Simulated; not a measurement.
**Simulated STM of Cr monolayer on Ni(111), started antiferromagnetic**

What would an STM show on Cr monolayer on Ni(111), started antiferromagnetic at several biases?

Program: an electronic-structure code. Level of theory: plane-wave DFT, PBE, built-in PAW, in the first sound run; inputs show where later runs differ. Results are calculated unless marked as measured.

## Step 1: The structure

The cell holds 10 atoms: 8 Ni and 2 Cr. Its edges and angles: a = 4.978 Å, b = 2.489 Å, c = 25.129 Å, α = 90.0°, β = 90.0°, γ = 60.0°. Vacuum lies along c.

## Step 2: Relaxation

The structure is relaxed first, because levels and dipoles at a surface follow the positions of the outer atoms.

Contents of input.yaml:

```yaml
crystal:
  lattice:
    - [4.9780317396, 0.0, 0.0]
    - [1.2445079349, 2.1555509736, 0.0]
    - [0.0, 0.0, 25.1290917902]
  atoms:
    - { symbol: Ni, position: [0.33333333, 0.66666667, 0.3382533707], spin: 0.7 }
    - { symbol: Ni, position: [0.83333333, 0.66666667, 0.3382533707], spin: 0.7 }
    - { symbol: Ni, position: [0.0, 0.0, 0.4191266853], spin: 0.7 }
    - { symbol: Ni, position: [0.5, 0.0, 0.4191266853], spin: 0.7 }
    - { symbol: Ni, position: [0.16666667, 0.33333333, 0.5], spin: 0.7 }
    - { symbol: Ni, position: [0.66666667, 0.33333333, 0.5], spin: 0.7 }
    - { symbol: Ni, position: [0.33333333, 0.66666667, 0.5808733147], spin: 0.7 }
    - { symbol: Ni, position: [0.83333333, 0.66666667, 0.5808733147], spin: 0.7 }
    - { symbol: Cr, position: [0.0, 0.0, 0.6617466293], spin: 3.0 }
    - { symbol: Cr, position: [0.5, 0.0, 0.6617466293], spin: -3.0 }
magnetization:
  spin_polarized: true
kpoints:
  mp_grid: { grid: [7, 13, 1] }
hamiltonian:
  xc: pbe
scf:
  occupations: { method: fermi_dirac, width: 0.1 }
  convergence: { dr2_threshold: 1.0e-08 }
efield:
  axis: 3
  dipole_correction: true
  ramp_position: 0.97
  ramp_width: 0.06
relax:
  f_tol: 0.015
  max_steps: 90
  constraints: [{ sites: [0, 1, 2, 3] }]
output:
  write_potential: true
  write_density: true
  volumetric_format: npy
```

On the command line:

```bash
dft run input.yaml --threads 8 --pin off --max-ram 12288MiB --backend cpu --events-out ev --progress --plain --runs-dir out
```

Numbers of over 12 decimals in the logs are rounded to 6 here.

The log of the run:

```text
Warning: crystal.symmetry: narrowed to the stabiliser of the k-point mesh — unitary ops 2 → 1; excluded 1 operation that carries a point of the 7×13×1 mesh (shift [0, 0, 0]) off the mesh (the run samples exactly the mesh kpoints.mp_grid names, as under crystal.symmetry.detect: false, and its converged state has the mesh's symmetry, not the crystal's; ε∞, the Born charges and the force constants of a linear response (`dielectric:` by the response, `phonons.method: dfpt`) are averaged over those of the crystal's operations that the state keeps within a tolerance, where `mesh_tensors`, `unaveraged_element` or `gamma_mean_max_change_ev_ang2` stands beside them; [rest of the remark cut]
Engine: dft, aarch64-unknown-linux-gnu
Pseudopotentials: kind: paw
Pseudopotential: Ni, paw, valence charge 18, recommended cutoff 420 eV (normal), Ni.paw
Pseudopotential: Cr, paw, valence charge 14, recommended cutoff 420 eV (normal), Cr.paw
Functional definition: PBE
  parameter kappa = 0.804
  parameter beta = 0.066725
  exchange = pbe_x(kappa = kappa, mu = beta*pi^2/3)
  correlation = pbe_c(beta = beta)
Crystal: 10 atoms, lattice volume = 269.645 Å³
Basis set: ecut = 420 eV, 5193 PW (Γ), exchange–correlation on 72×36×360 points (8 copies of the dense FFT grid, shifted against one another)
Bands: 111, of which v1, the nominal top of the filled ones, is band 86 counted from 1 (85 counted from 0)
Symmetry: 1 space group operations
k-points: 46 of 91 (time reversal used)
Non-local potential: Ni, projectors of the file, l = 0: 3, l = 1: 2, l = 2: 3, l = 3: 1
Non-local potential: Cr, projectors of the file, l = 0: 3, l = 1: 2, l = 2: 3, l = 3: 1
PAW form: soft (Blöchl's): semilocal exchange-correlation on the pseudo side does not see the compensation charge
PAW one-centre angular grid: Ni, 590 points (default); XC on 64 Gauss nodes
PAW one-centre angular grid: Cr, 590 points (default); XC on 64 Gauss nodes
Initial density: superposition of atomic densities (neutral atoms: chi_scale 0, normalization atom)
Starting moments: Σ|m| = 11.6 μB on 10 of 10 sites
Initial wavefunctions: pseudopotential atomic-orbital guess
Functional: x = pbe(κ = 0.804, μ = 0.219515), c = pbe(β = 0.066725)
SCF iter   1: F=—  HF=-53463.618366 eV  |F-HF|=—  |Δ(HF+E_count)|=         —  Δρ=4.01e-2 (↑3.55e-2 ↓4.01e-2)  dr2=3.36e1  dr2_m=7.20e-1  M=5.290 μB ∫|m|=10.113 μB  β_m=1.00  ethr=3.10e-3  p=-0.000 e·Å  D=-1.60e-7 V/Å  ΔV_dip=0.00 eV  dr2_dipole=5.66e0  V_vac-E_F(+/−)=7.06/7.06 eV  ⟨swp⟩=8.5  Hψ=48799  notcnv=0  defer=498
Mixer restart at iter 1: flushing history
efield: sawtooth ramp at fractional position 0.9700 (set: `efield.ramp_position`, or a place that a band, a saddle search or an elastic batch's reference lends), width 0.0600; the density the first Hamiltonian is built on has a dipole p = -0.000 e·Å; the dipole correction subtracts the counter field D = -1.60e-7 V/Å, which shifts the + side's vacuum level by +0.00 eV against the − side's; the planar-averaged density in the ramp window peaks in size at 7.5e-6 e/Å³
preconditioner: auto → LDOS  [metal: Δε(μ)=0.000 eV  Ē_g=7.075 eV  σ=0.100 eV  W_gap=0.00  n_scr=56 (ndim 8)  ℏωp=21.7 eV  f_vac=0.541  D(μ)=18.01/eV (n_scr^D=204)]
spin=Collinear: LDOS preconditioning applied to the charge; magnetization (m = ρ↑ − ρ↓) channel mixes plain (no charge-response kernel on spin).
SCF iter   2: F=—  HF=-53462.474069 eV  |F-HF|=—  |Δ(HF+E_count)|=    1.14e0  Δρ=2.19e-2 (↑2.19e-2 ↓2.10e-2)  dr2=7.74e0  dr2_m=4.46e-2  M=5.088 μB ∫|m|=10.351 μB  β_m=0.33  ethr=3.10e-3  p=-0.007 e·Å  D=-4.55e-3 V/Å  ΔV_dip=0.11 eV  dr2_dipole=1.34e0  V_vac-E_F(+/−)=6.47/6.36 eV  ⟨swp⟩=3.0  Hψ=20412  notcnv=0  defer=830
density mixer auto → msr1: a metal under ldos (density of states about μ 3.53 of a free-electron gas's, 56 screened modes)
SCF iter   3: F=—  HF=-53466.214916 eV  |F-HF|=—  |Δ(HF+E_count)|=    3.74e0  Δρ=8.58e-3 (↑8.46e-3 ↓8.58e-3)  dr2=8.53e-1  dr2_m=7.90e-2  M=5.030 μB ∫|m|=10.389 μB  β_m=0.37  ethr=3.10e-3  p=-0.010 e·Å  D=-6.86e-3 V/Å  ΔV_dip=0.17 eV  dr2_dipole=1.60e-1  V_vac-E_F(+/−)=6.01/5.84 eV  ⟨swp⟩=2.5  Hψ=16110  notcnv=0  defer=822
SCF iter   4: F=—  HF=-53468.306956 eV  |F-HF|=—  |Δ(HF+E_count)|=    2.09e0  Δρ=9.43e-3 (↑6.01e-3 ↓9.43e-3)  dr2=2.97e-1  dr2_m=5.35e-2  M=4.860 μB ∫|m|=10.212 μB  β_m=0.52  ethr=4.96e-4  p=-0.005 e·Å  D=-3.29e-3 V/Å  ΔV_dip=0.08 eV  dr2_dipole=8.76e-3  V_vac-E_F(+/−)=5.60/5.52 eV  ⟨swp⟩=2.3  Hψ=16050  notcnv=0  defer=824
SCF iter   5: F=—  HF=-53469.745869 eV  |F-HF|=—  |Δ(HF+E_count)|=         —  Δρ=2.14e-2 (↑2.14e-2 ↓2.13e-2)  dr2=5.25e-1  dr2_m=1.10e0  M=4.432 μB ∫|m|=8.402 μB  β_m=1.00  ethr=1.73e-4  p=-0.004 e·Å  D=-2.86e-3 V/Å  ΔV_dip=0.07 eV  dr2_dipole=2.15e-1  V_vac-E_F(+/−)=5.22/5.15 eV  ⟨swp⟩=3.2  Hψ=20614  notcnv=0  defer=819  κ⁻¹=3.3e-3(r=3)
SCF iter   6: F=—  HF=-53470.994229 eV  |F-HF|=—  |Δ(HF+E_count)|=    1.25e0  Δρ=2.72e-2 (↑2.40e-2 ↓2.72e-2)  dr2=4.99e1  dr2_m=1.71e-1  M=5.187 μB ∫|m|=9.084 μB  β_m=0.52  ethr=2.91e-5  p=0.018 e·Å  D=1.20e-2 V/Å  ΔV_dip=-0.30 eV  dr2_dipole=1.78e1  V_vac-E_F(+/−)=4.35/4.65 eV  ⟨swp⟩=4.3  Hψ=28769  notcnv=0  defer=813
SCF iter   7: F=—  HF=-53465.832994 eV  |F-HF|=—  |Δ(HF+E_count)|=    5.16e0  Δρ=2.00e-2 (↑1.46e-2 ↓2.00e-2)  dr2=2.89e0  dr2_m=4.42e-1  M=5.143 μB ∫|m|=8.126 μB  β_m=0.55  ethr=2.91e-5  p=0.001 e·Å  D=6.67e-4 V/Å  ΔV_dip=-0.02 eV  dr2_dipole=9.36e-1  V_vac-E_F(+/−)=5.63/5.65 eV  ⟨swp⟩=4.4  Hψ=33175  notcnv=0  defer=800
SCF iter   8: F=—  HF=-53468.536644 eV  |F-HF|=—  |Δ(HF+E_count)|=    2.70e0  Δρ=1.22e-2 (↑1.15e-2 ↓1.22e-2)  dr2=5.51e-1  dr2_m=1.88e-1  M=4.442 μB ∫|m|=7.585 μB  β_m=0.58  ethr=2.91e-5  p=-0.014 e·Å  D=-9.21e-3 V/Å  ΔV_dip=0.23 eV  dr2_dipole=4.73e-2  V_vac-E_F(+/−)=5.63/5.40 eV  ⟨swp⟩=3.1  Hψ=25127  notcnv=0  defer=774
SCF iter   9: F=—  HF=-53469.594478 eV  |F-HF|=—  |Δ(HF+E_count)|=    1.06e0  Δρ=1.40e-2 (↑7.16e-3 ↓1.40e-2)  dr2=4.36e-1  dr2_m=1.75e-1  M=4.020 μB ∫|m|=7.478 μB  β_m=0.61  ethr=2.91e-5  p=-0.012 e·Å  D=-8.37e-3 V/Å  ΔV_dip=0.21 eV  dr2_dipole=2.00e-2  V_vac-E_F(+/−)=5.48/5.27 eV  ⟨swp⟩=3.0  Hψ=22972  notcnv=0  defer=774
SCF iter  10: F=—  HF=-53469.764685 eV  |F-HF|=—  |Δ(HF+E_count)|=   1.70e-1  Δρ=9.10e-3 (↑6.24e-3 ↓9.10e-3)  dr2=2.77e-1  dr2_m=7.32e-2  M=3.887 μB ∫|m|=7.513 μB  β_m=0.56  ethr=2.91e-5  p=-0.016 e·Å  D=-1.09e-2 V/Å  ΔV_dip=0.27 eV  dr2_dipole=2.21e-3  V_vac-E_F(+/−)=5.37/5.10 eV  ⟨swp⟩=3.0  Hψ=23218  notcnv=0  defer=802
[...]
SCF iter   1: F=—  HF=-53469.745057 eV  |F-HF|=—  |Δ(HF+E_count)|=         —  Δρ=1.64e-5 (↑1.32e-5 ↓1.64e-5)  dr2=1.40e-7  dr2_m=4.94e-7  M=3.701 μB ∫|m|=7.299 μB  β_m=1.00  ethr=8.29e-10  p=-0.017 e·Å  D=-1.13e-2 V/Å  ΔV_dip=0.29 eV  dr2_dipole=1.52e-11  V_vac-E_F(+/−)=5.35/5.07 eV  ⟨swp⟩=3.0  Hψ=22105  notcnv=0  defer=829
efield: sawtooth ramp at fractional position 0.9700 (set: `efield.ramp_position`, or a place that a band, a saddle search or an elastic batch's reference lends), width 0.0600; the density the first Hamiltonian is built on has a dipole p = -0.017 e·Å; the dipole correction subtracts the counter field D = -1.13e-2 V/Å, which shifts the + side's vacuum level by +0.29 eV against the − side's; the planar-averaged density in the ramp window peaks in size at 5.6e-6 e/Å³
spin=Collinear: LDOS preconditioning applied to the charge; magnetization (m = ρ↑ − ρ↓) channel mixes plain (no charge-response kernel on spin).
SCF iter   2: F=—  HF=-53469.745057 eV  |F-HF|=—  |Δ(HF+E_count)|=   2.25e-7  Δρ=3.47e-6 (↑3.01e-6 ↓3.47e-6)  dr2=3.98e-8  dr2_m=5.62e-9  M=3.701 μB ∫|m|=7.299 μB  β_m=0.31  ethr=8.12e-11  p=-0.017 e·Å  D=-1.13e-2 V/Å  ΔV_dip=0.29 eV  dr2_dipole=1.93e-11  V_vac-E_F(+/−)=5.35/5.07 eV  ⟨swp⟩=2.0  Hψ=19409  notcnv=0  defer=829
density mixer auto → msr1: a metal under ldos (density of states about μ 3.56 of a free-electron gas's, 56 screened modes)
SCF iter   3: F=—  HF=-53469.745057 eV  |F-HF|=—  |Δ(HF+E_count)|=   3.41e-9  Δρ=2.35e-6 (↑2.35e-6 ↓2.24e-6)  dr2=1.28e-8  dr2_m=5.32e-9  M=3.701 μB ∫|m|=7.299 μB  β_m=0.63  ethr=2.32e-11  p=-0.017 e·Å  D=-1.13e-2 V/Å  ΔV_dip=0.29 eV  dr2_dipole=3.54e-10  V_vac-E_F(+/−)=5.35/5.07 eV  ⟨swp⟩=1.4  Hψ=10910  notcnv=0  defer=829
SCF iter   4: F=—  HF=-53469.745057 eV  |F-HF|=—  |Δ(HF+E_count)|=   5.89e-9  Δρ=6.48e-7 (↑6.48e-7 ↓5.94e-7)  dr2=1.01e-8  dr2_m=2.89e-10  M=3.701 μB ∫|m|=7.299 μB  β_m=0.62  ethr=7.44e-12  p=-0.017 e·Å  D=-1.13e-2 V/Å  ΔV_dip=0.29 eV  dr2_dipole=2.06e-9  V_vac-E_F(+/−)=5.35/5.07 eV  ⟨swp⟩=2.2  Hψ=18538  notcnv=0  defer=829
SCF iter   5: F=—  HF=-53469.745057 eV  |F-HF|=—  |Δ(HF+E_count)|=   2.68e-9  Δρ=4.53e-7 (↑4.14e-7 ↓4.53e-7)  dr2=2.40e-9  dr2_m=7.69e-11  M=3.701 μB ∫|m|=7.299 μB  β_m=0.59  ethr=5.89e-12  p=-0.017 e·Å  D=-1.13e-2 V/Å  ΔV_dip=0.29 eV  dr2_dipole=7.30e-10  V_vac-E_F(+/−)=5.35/5.07 eV  ⟨swp⟩=2.1  Hψ=13698  notcnv=0  defer=829
SCF iter   6: F=—  HF=-53469.745057 eV  |F-HF|=—  |Δ(HF+E_count)|=  4.80e-10  Δρ=1.02e-6 (↑5.82e-7 ↓1.02e-6)  dr2=3.20e-8  dr2_m=3.11e-10  M=3.701 μB ∫|m|=7.299 μB  β_m=0.54  ethr=1.40e-12  p=-0.017 e·Å  D=-1.13e-2 V/Å  ΔV_dip=0.29 eV  dr2_dipole=8.38e-9  V_vac-E_F(+/−)=5.35/5.07 eV  ⟨swp⟩=2.6  Hψ=17137  notcnv=0  defer=829
SCF iter   7: F=-53469.745057 eV  HF=-53469.745057 eV  |F-HF|=7.13e-10  |Δ(HF+E_count)|=  1.46e-10  Δρ=3.17e-7 (↑1.74e-7 ↓3.17e-7)  dr2=9.08e-10  dr2_m=2.01e-11  M=3.701 μB ∫|m|=7.299 μB  ethr=1.40e-12  p=-0.017 e·Å  D=-1.13e-2 V/Å  ΔV_dip=0.29 eV  dr2_dipole=3.54e-12  V_vac-E_F(+/−)=5.35/5.07 eV  ⟨swp⟩=6.1  Hψ=56079  notcnv=0
SCF 6 converged in 7 iterations: F = -53469.745057 eV  dr2 = 9.08e-10
relax step   6: F+E_penalty+E_count = -53469.74505703 eV  Δ(F+E_penalty+E_count) = -1.406e-7 eV  max|allowed force component| = 2.723e-4 eV/Å  Δτ_max = 0.0001 Å  (7 SCF iters, accepted)
NSCF: frozen V_eff on 46 k-points
the band table was solved once a step of the walk had ended and its energy, with any forces and stress, was formed, with the checks that follow a solve (52979 applications of the Hamiltonian). They found nothing against the state; the energy, forces and stress were not computed again (output.eigenvalues in the input reference)
WARN: The output density's exchange-correlation potential varies sharply where the density is thin. Do not read a vacuum level from v_tot or v_xc, or from such a field of the output density. On a cell that repeats whose density bears no net charge and no dipole along the vacuum's axis use v_es (v_loc + v_h of the components); under efield.dipole_correction with no amplitude use v_es + v_field, which holds any externa [...]
SCF converged after 7 iterations
Magnetization: 3.7007 μB (87.8503 up, 84.1497 down)
Absolute magnetization: 7.3126 μB (∫|ρ↑−ρ↓|, with the PAW one-centre terms)
Spin contamination: 1.0881 ħ² per cell (⟨S²⟩ above its minimum at these occupations)
Per-site moments (μB) at R_I (Å): [(0.722443, 1.026719), (0.711968, 1.026719), (0.705115, 1.025326), (0.697262, 1.024489), (0.549530, 1.025788), (0.504273, 1.024489), (0.060155, 1.022468), (0.118123, 1.021056), (1.218916, 1.021056), (-1.325360, 1.022531)]
Free energy (F): -53469.745057 eV
Harris-Foulkes:  -53469.745057 eV  (|F-HF|=7.13e-10)
Internal energy: -53469.213539 eV  (E = F + TS)
E sigma→0 (E₀):  -53469.479298 eV
Entropy (-TS):   -0.531518 eV (-53.152 meV/atom)
Fermi energy:    4.528453 eV
Dipole field:    D = -0.011340 V/Å  (p = -0.016898 e·Å, saw-weighted, corrected)
Work function:   Φ+ = 5.3539 eV   Φ− = 5.0689 eV
Levels:          The Fermi level and band energies are counted from a zero that moves with the ramp; work functions are not
--- Per-component energies (eV) ---
  E_band       = -4921.631913
  E_kinetic    = 2940.568903
  E_local      = -418963.336845  (includes V_loc(G=0)·N_el)
  E_nonlocal   = 5250.242544
  E_hartree    = 205883.614044
  E_xc         = -953.101543
  E_vxc        = -1224.702675  (∫ρ·V_xc dr)
  E_paw        = -15433.710972  (= ΣΔE_a)
  E_vpaw       = -4691.294591  (= ΣTr[D̂ρ^β])
  E_aug_tail   = 0.005168  (compensation charges beyond the density's cutoff)
  E_efield     = 0.000096  (sawtooth field / dipole correction)
  E_vefield    = -0.346152  (∫n·V_field dr)
  E_ewald      = 167806.505067
  E_smearing   = -0.531518  (= −TS)
  E_closure    = 0.000000  (closes the sum)
  Σ components = -53469.745057   (vs F -53469.745057, Δ=0.00e0)
--- Forces (eV/Å), atoms counted from 1 ---
  atom   1  Ni    -0.00352791     0.00135269     0.15696182
  atom   2  Ni     0.00368362    -0.00190813     0.15108864
  atom   3  Ni     0.00773053    -0.00417933    -0.15090307
  atom   4  Ni    -0.00789174     0.00473181    -0.15712745
  atom   5  Ni    -0.00002051     0.00001372    -0.00003926
  atom   6  Ni    -0.00001491     0.00000791     0.00003859
  atom   7  Ni     0.00000491     0.00000162    -0.00004726
  atom   8  Ni     0.00003377    -0.00001730    -0.00000048
  atom   9  Cr    -0.00027067     0.00007897     0.00004606
  atom  10  Cr     0.00027225    -0.00008185    -0.00001607
  max |Σ_I F_I| component: 1.52e-6 eV/Å
--- Band table (eV; the first three rows and the last of 92) ---
  k-point 0 ↑: bands = [... 82 lower, 3.9165, 3.9511, 4.1044, 4.1277, 4.1393, 4.3123, 4.4270, 4.5834, ... 21 higher]
  k-point 1 ↑: bands = [... 82 lower, 3.9095, 3.9314, 4.0049, 4.0251, 4.1542, 4.1891, 4.3898, 4.6834, ... 21 higher]
  k-point 2 ↑: bands = [... 82 lower, 3.8594, 3.9204, 3.9334, 3.9958, 4.0392, 4.1438, 4.6317, 4.9437, ... 21 higher]
  k-point 45 ↓: bands = [... 82 lower, 4.0707, 4.0985, 4.1679, 4.2564, 4.2847, 4.3183, 4.5291, 4.5850, ... 21 higher]
--- Relaxed structure (6 steps of the walk, 6 accepted, 0 SCFs on fresh bases) ---
  F+E_penalty+E_count = -53469.74505703 eV   max|allowed force component| = 2.723e-4 eV/Å
  atoms:
    - { symbol: Ni, position: [0.33333333, 0.66666667, 0.338253] }
    - { symbol: Ni, position: [0.833333, 0.666667, 0.338253] }
    - { symbol: Ni, position: [0.0, 0.0, 0.419127] }
    - { symbol: Ni, position: [0.5, 0.0, 0.419127] }
    - { symbol: Ni, position: [0.166224, 0.334081, 0.499935] }
    - { symbol: Ni, position: [0.666222, 0.334072, 0.499781] }
    - { symbol: Ni, position: [0.333112, 0.667262, 0.582480] }
    - { symbol: Ni, position: [0.833699, 0.666653, 0.582278] }
    - { symbol: Cr, position: [-0.00203846, 0.00238814, 0.662627] }
    - { symbol: Cr, position: [0.497946, 0.0024854, 0.662972] }
```

It took 12 min on 8 threads of Arm Neoverse N1, shared host; peak memory 3 GiB; 1.5 h of CPU time.

Relaxation path:

```csv
step,energy less that of the first step (eV),largest force component (eV/Å)
1,0.0000,0.2550
2,-0.0056,0.1634
3,-0.0091,0.0121
4,-0.0091,0.0011
5,-0.0091,0.0005
6,-0.0091,0.0003
```

The atoms that moved most (Å):

```csv
atom,dx,dy,dz,length
Ni7,0.000,0.001,0.040,0.040
Ni8,0.002,0.000,0.035,0.035
Cr10,-0.007,0.005,0.031,0.032
Cr9,-0.007,0.005,0.022,0.024
Ni6,-0.001,0.002,-0.005,0.006
```

This step gave:

```
energy at zero smearing        : -53469.4793 eV
total moment                   : 3.701 μB
work function, upper face      : 5.354 eV
work function, lower face      : 5.069 eV
dipole along the normal        : -0.01690 e·Å
step between the vacuum levels : 0.2850 eV
```

Site moment by atom:

```csv
atom,site moment (μB)
Ni1,0.72
Ni2,0.71
Ni3,0.71
Ni4,0.70
Ni5,0.55
Ni6,0.50
Ni7,0.06
Ni8,0.12
Cr9,1.22
Cr10,-1.33
```

The relaxation took 6 steps and lowered the energy by 0.0091 eV; the largest force on the free atoms ends at 2.7e-4 eV/Å.

The work function of the upper face is 5.35 eV.

[end of part 1 of 3]

[Logs are printed without paths, hosts, clocks, repeated set-up lines and the standing remarks that a program may print on its own settings, such as how far it seeks lower states.]

[Hosts, paths, dates, database ids (printed as entryN), source tags and the programs' standing remarks are cut or masked in the printed files.]
